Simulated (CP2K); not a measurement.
# Core excitations of disilane, part 2 of 2

Wanted: line positions and strengths at the Si L₂,₃ edge of disilane.

CP2K 2026.2; core excitations of disilane by linear-response TDDFT with core-valence separation.

So far. Step 4 (GW2X correction, Si L₂,₃ edge): The lowest line over the strength cut lies at 104.52 eV, against 100.94 eV (PBEh(45%), aug-pc-1). Step 5 (Another functional, Si L₂,₃ edge): The lowest line over the strength cut lies at 102.07 eV, against 100.94 eV (PBEh(45%), aug-pc-1).

## (6) GW2X on another functional, Si L₂,₃ edge

Level of this step: core excitations by linear-response TDDFT with core-valence separation, all-electron GAPW, BHandHLYP, GW2X correction of the core level, spin-orbit coupling (CP2K).

Changed: functional from PBEh(45%) to BHandHLYP and GW2X switched on. The orbitals of the earlier run with this functional and basis are copied in, so most of the SCF is skipped.

File run.inp:

```
&GLOBAL
  PROJECT mol
  RUN_TYPE ENERGY
  PRINT_LEVEL LOW
  PREFERRED_DIAG_LIBRARY SCALAPACK
&END GLOBAL
&FORCE_EVAL
  &DFT
    BASIS_SET_FILE_NAME EMSL_BASIS_SETS
    POTENTIAL_FILE_NAME POTENTIAL
    AUTO_BASIS RI_XAS MEDIUM
    CHARGE 0
    &MGRID
      CUTOFF 300
      REL_CUTOFF 50
      NGRIDS 5
    &END MGRID
    &QS
      METHOD GAPW
    &END QS
    &POISSON
      PERIODIC NONE
      PSOLVER WAVELET
    &END POISSON
    &SCF
      SCF_GUESS RESTART
      EPS_SCF 1.0E-07
      MAX_SCF 60
    &END SCF
    &RELATIVISTIC
      METHOD ZORA
      ZORA_TYPE MP
      TRANSFORMATION ATOM
    &END RELATIVISTIC
    &XC
      &XC_FUNCTIONAL
        &HYB_GGA_XC_BHANDHLYP
        &END HYB_GGA_XC_BHANDHLYP
      &END XC_FUNCTIONAL
      &HF
        FRACTION 0.5
        &MEMORY
          MAX_MEMORY 3000
        &END MEMORY
      &END HF
    &END XC
    &XAS_TDP
      &DONOR_STATES
        DEFINE_EXCITED BY_INDEX
        ATOM_LIST 1
        STATE_TYPES 2p
        N_SEARCH 10
        LOCALIZE
      &END DONOR_STATES
      TAMM_DANCOFF T
      N_EXCITED 16
      EXCITATIONS RCS_SINGLET
      EXCITATIONS RCS_TRIPLET
      SOC
      GRID Si 150 200
      &KERNEL
        RI_REGION 3
        &XC_FUNCTIONAL
          &HYB_GGA_XC_BHANDHLYP
          &END HYB_GGA_XC_BHANDHLYP
        &END XC_FUNCTIONAL
        &EXACT_EXCHANGE
          FRACTION 0.5
        &END EXACT_EXCHANGE
      &END KERNEL
      &GW2X
      &END GW2X
    &END XAS_TDP
    &LOCALIZE
    &END LOCALIZE
  &END DFT
  &SUBSYS
    &CELL
      ABC 12 12 12
      PERIODIC NONE
    &END CELL
    &TOPOLOGY
      &CENTER_COORDINATES
      &END CENTER_COORDINATES
    &END TOPOLOGY
    &COORD
      Si   -1.162055    0.118113   -0.017442
      Si    1.162052   -0.118111    0.017439
      H    -1.759966   -0.818354   -1.012565
      H    -1.532086    1.514011   -0.390595
      H    -1.730597   -0.185111    1.327747
      H     1.532089   -1.513989    0.390602
      H     1.759966    0.818349    1.012567
      H     1.730597    0.185093   -1.327753
    &END COORD
    &KIND Si
      BASIS_SET aug-pc-1
      POTENTIAL ALL
    &END KIND
    &KIND H
      BASIS_SET aug-pc-1
      POTENTIAL ALL
    &END KIND
  &END SUBSYS
&END FORCE_EVAL
```

Run with:

```bash
OMP_NUM_THREADS=2 cp2k.psmp -i run.inp -o run.out
```

Numbers of over 12 decimals in the logs are rounded to 6 here.

Output:

```text
 [... SCF ...]
 Total energy:                                              -584.298745
 [...]
  # Start of calculations for donor state of type 2p for atom   1 of kind Si
    The following localized MO(s) have been associated with the donor state(s)
    based on the overlap with the components of a minimal STO basis:
                                             Spin   MO index     overlap(sum)
                                                1          5          1.35261
[...]
First SOC XAS excitation energy (eV):                    104.398497
    Ionization potentials for XPS (GW2X + SOC):              108.254158
                                                             107.660574
                                                             107.635463
  !===========================================================================!
  !     End of TDDFPT driven X-rays absorption spectroscopy calculations      !
  !===========================================================================!
 ENERGY| Total FORCE_EVAL ( QS ) energy [hartree]           -583.052531
```

It took 12 s on 2 threads of Arm Neoverse V2, shared host; peak memory 1.2 GiB.

The closing ENERGY line (-583.053 Ha) differs from the SCF total energy (-584.299 Ha); it is printed after the GW2X step and isn't used here.

The lowest line over the strength cut lies at 104.57 eV, against 100.94 eV (PBEh(45%), aug-pc-1).

Core ionisation energies at this level: Si1 107.64/107.66/108.25 eV; the 2p½ level lies 0.61 eV above the 2p3/2 pair.

## (7) Another basis, Si L₂,₃ edge

Changed: basis from aug-pc-1 to pc-1.

File run.inp:

```
&GLOBAL
  PROJECT mol
  RUN_TYPE ENERGY
  PRINT_LEVEL LOW
  PREFERRED_DIAG_LIBRARY SCALAPACK
&END GLOBAL
&FORCE_EVAL
  &DFT
    BASIS_SET_FILE_NAME EMSL_BASIS_SETS
    POTENTIAL_FILE_NAME POTENTIAL
    AUTO_BASIS RI_XAS MEDIUM
    CHARGE 0
    &MGRID
      CUTOFF 300
      REL_CUTOFF 50
      NGRIDS 5
    &END MGRID
    &QS
      METHOD GAPW
    &END QS
    &POISSON
      PERIODIC NONE
      PSOLVER WAVELET
    &END POISSON
    &SCF
      SCF_GUESS ATOMIC
      EPS_SCF 1.0E-07
      MAX_SCF 60
    &END SCF
    &RELATIVISTIC
      METHOD ZORA
      ZORA_TYPE MP
      TRANSFORMATION ATOM
    &END RELATIVISTIC
    &XC
      &XC_FUNCTIONAL
        &HYB_GGA_XC_PBEH
          _BETA 0.45
        &END HYB_GGA_XC_PBEH
      &END XC_FUNCTIONAL
      &HF
        FRACTION 0.45
        &MEMORY
          MAX_MEMORY 3000
        &END MEMORY
      &END HF
    &END XC
    &XAS_TDP
      &DONOR_STATES
        DEFINE_EXCITED BY_INDEX
        ATOM_LIST 1
        STATE_TYPES 2p
        N_SEARCH 10
        LOCALIZE
      &END DONOR_STATES
      TAMM_DANCOFF T
      N_EXCITED 16
      EXCITATIONS RCS_SINGLET
      EXCITATIONS RCS_TRIPLET
      SOC
      GRID Si 150 200
      &KERNEL
        RI_REGION 3
        &XC_FUNCTIONAL
          &HYB_GGA_XC_PBEH
            _BETA 0.45
          &END HYB_GGA_XC_PBEH
        &END XC_FUNCTIONAL
        &EXACT_EXCHANGE
          FRACTION 0.45
        &END EXACT_EXCHANGE
      &END KERNEL
    &END XAS_TDP
    &LOCALIZE
    &END LOCALIZE
  &END DFT
  &SUBSYS
    &CELL
      ABC 12 12 12
      PERIODIC NONE
    &END CELL
    &TOPOLOGY
      &CENTER_COORDINATES
      &END CENTER_COORDINATES
    &END TOPOLOGY
    &COORD
      Si   -1.162055    0.118113   -0.017442
      Si    1.162052   -0.118111    0.017439
      H    -1.759966   -0.818354   -1.012565
      H    -1.532086    1.514011   -0.390595
      H    -1.730597   -0.185111    1.327747
      H     1.532089   -1.513989    0.390602
      H     1.759966    0.818349    1.012567
      H     1.730597    0.185093   -1.327753
    &END COORD
    &KIND Si
      BASIS_SET pc-1
      POTENTIAL ALL
    &END KIND
    &KIND H
      BASIS_SET pc-1
      POTENTIAL ALL
    &END KIND
  &END SUBSYS
&END FORCE_EVAL
```

Output:

```text
 [... SCF ...]
 Total energy:                                              -584.098287
 [...]
  # Start of calculations for donor state of type 2p for atom   1 of kind Si
    The following localized MO(s) have been associated with the donor state(s)
    based on the overlap with the components of a minimal STO basis:
                                             Spin   MO index     overlap(sum)
                                                1          5          1.64634
[...]
1         7      1.000
    Calculations done:
    First singlet XAS excitation energy (eV):                101.196595
    First triplet XAS excitation energy (eV):                100.888465
    First SOC XAS excitation energy (eV):                    100.759543
  !===========================================================================!
  !     End of TDDFPT driven X-rays absorption spectroscopy calculations      !
  !===========================================================================!
 ENERGY| Total FORCE_EVAL ( QS ) energy [hartree]           -584.098287
```

Run time: 21 s. Hardware: 2 threads; peak memory 1.1 GiB; 33 s of CPU time.

The lowest line over the strength cut lies at 100.95 eV, against 100.94 eV (PBEh(45%), aug-pc-1).

```
                               atom  energy (eV)  states  strength, one atom
Si1 (bonded to Si and 3 H), 2 alike       100.95       3              0.0071
                                          100.98       2              0.0031
                                          101.11       1              0.0030
                                          101.26       2              0.0094
```

## (8) Another basis, Si L₂,₃ edge

Changed: basis from aug-pc-1 to pc-2.

File run.inp:

```
&GLOBAL
  PROJECT mol
  RUN_TYPE ENERGY
  PRINT_LEVEL LOW
  PREFERRED_DIAG_LIBRARY SCALAPACK
&END GLOBAL
&FORCE_EVAL
  &DFT
    BASIS_SET_FILE_NAME EMSL_BASIS_SETS
    POTENTIAL_FILE_NAME POTENTIAL
    AUTO_BASIS RI_XAS MEDIUM
    CHARGE 0
    &MGRID
      CUTOFF 300
      REL_CUTOFF 50
      NGRIDS 5
    &END MGRID
    &QS
      METHOD GAPW
    &END QS
    &POISSON
      PERIODIC NONE
      PSOLVER WAVELET
    &END POISSON
    &SCF
      SCF_GUESS ATOMIC
      EPS_SCF 1.0E-07
      MAX_SCF 60
    &END SCF
    &RELATIVISTIC
      METHOD ZORA
      ZORA_TYPE MP
      TRANSFORMATION ATOM
    &END RELATIVISTIC
    &XC
      &XC_FUNCTIONAL
        &HYB_GGA_XC_PBEH
          _BETA 0.45
        &END HYB_GGA_XC_PBEH
      &END XC_FUNCTIONAL
      &HF
        FRACTION 0.45
        &MEMORY
          MAX_MEMORY 3000
        &END MEMORY
      &END HF
    &END XC
    &XAS_TDP
      &DONOR_STATES
        DEFINE_EXCITED BY_INDEX
        ATOM_LIST 1
        STATE_TYPES 2p
        N_SEARCH 10
        LOCALIZE
      &END DONOR_STATES
      TAMM_DANCOFF T
      N_EXCITED 16
      EXCITATIONS RCS_SINGLET
      EXCITATIONS RCS_TRIPLET
      SOC
      GRID Si 150 200
      &KERNEL
        RI_REGION 3
        &XC_FUNCTIONAL
          &HYB_GGA_XC_PBEH
            _BETA 0.45
          &END HYB_GGA_XC_PBEH
        &END XC_FUNCTIONAL
        &EXACT_EXCHANGE
          FRACTION 0.45
        &END EXACT_EXCHANGE
      &END KERNEL
    &END XAS_TDP
    &LOCALIZE
    &END LOCALIZE
  &END DFT
  &SUBSYS
    &CELL
      ABC 12 12 12
      PERIODIC NONE
    &END CELL
    &TOPOLOGY
      &CENTER_COORDINATES
      &END CENTER_COORDINATES
    &END TOPOLOGY
    &COORD
      Si   -1.162055    0.118113   -0.017442
      Si    1.162052   -0.118111    0.017439
      H    -1.759966   -0.818354   -1.012565
      H    -1.532086    1.514011   -0.390595
      H    -1.730597   -0.185111    1.327747
      H     1.532089   -1.513989    0.390602
      H     1.759966    0.818349    1.012567
      H     1.730597    0.185093   -1.327753
    &END COORD
    &KIND Si
      BASIS_SET pc-2
      POTENTIAL ALL
    &END KIND
    &KIND H
      BASIS_SET pc-2
      POTENTIAL ALL
    &END KIND
  &END SUBSYS
&END FORCE_EVAL
```

Output:

```text
 [... SCF ...]
 Total energy:                                              -584.102851
 [...]
  # Start of calculations for donor state of type 2p for atom   1 of kind Si
    The following localized MO(s) have been associated with the donor state(s)
    based on the overlap with the components of a minimal STO basis:
                                             Spin   MO index     overlap(sum)
                                                1          5          1.17258
[...]
1         7      1.000
    Calculations done:
    First singlet XAS excitation energy (eV):                100.998055
    First triplet XAS excitation energy (eV):                100.674619
    First SOC XAS excitation energy (eV):                    100.544516
  !===========================================================================!
  !     End of TDDFPT driven X-rays absorption spectroscopy calculations      !
  !===========================================================================!
 ENERGY| Total FORCE_EVAL ( QS ) energy [hartree]           -584.102851
```

It took 32 s on 2 threads; peak memory 1.4 GiB; 54 s of CPU time.

The lowest line over the strength cut lies at 100.65 eV, against 100.94 eV (PBEh(45%), aug-pc-1).

```
                               atom  energy (eV)  states  strength, one atom
Si1 (bonded to Si and 3 H), 2 alike       100.65       2              0.0003
                                          100.76       2              0.0059
                                          100.78       2              0.0083
                                          100.91       1              0.0051
```

## (9) The Si L₂,₃ edge level by level

```
           level  exact exchange (%)  Si1 (eV)
       PBEh(45%)                  45     101.3
       BHandHLYP                  50     102.3
PBEh(45%) + GW2X                  45     104.9
BHandHLYP + GW2X                  50     104.8
```

First maxima of the broadened partial spectra.

## (10) What came out

| Property | Result |
| --- | --- |
| Si L₂,₃ edge, leading lines, PBEh(45%) + GW2X | Si1 104.54 eV |

Lines are vertical, at one geometry, with no vibrational structure. GW2X ionisation energies and lines can be off by 1 to 2 eV either way, and a good line position may hide errors that cancel. Rydberg lines, and the discretised continuum above threshold, depend on the basis and the box.

[Banner, clock and machine lines of the logs are left out without a mark of their own.]

[Logs are printed without paths, hosts, clocks, repeated set-up lines and the standing remarks that a program may print on its own settings, such as how far it seeks lower states.]

[Hosts, paths, dates, database ids (printed as entryN), source tags and the programs' standing remarks are cut or masked in the printed files.]
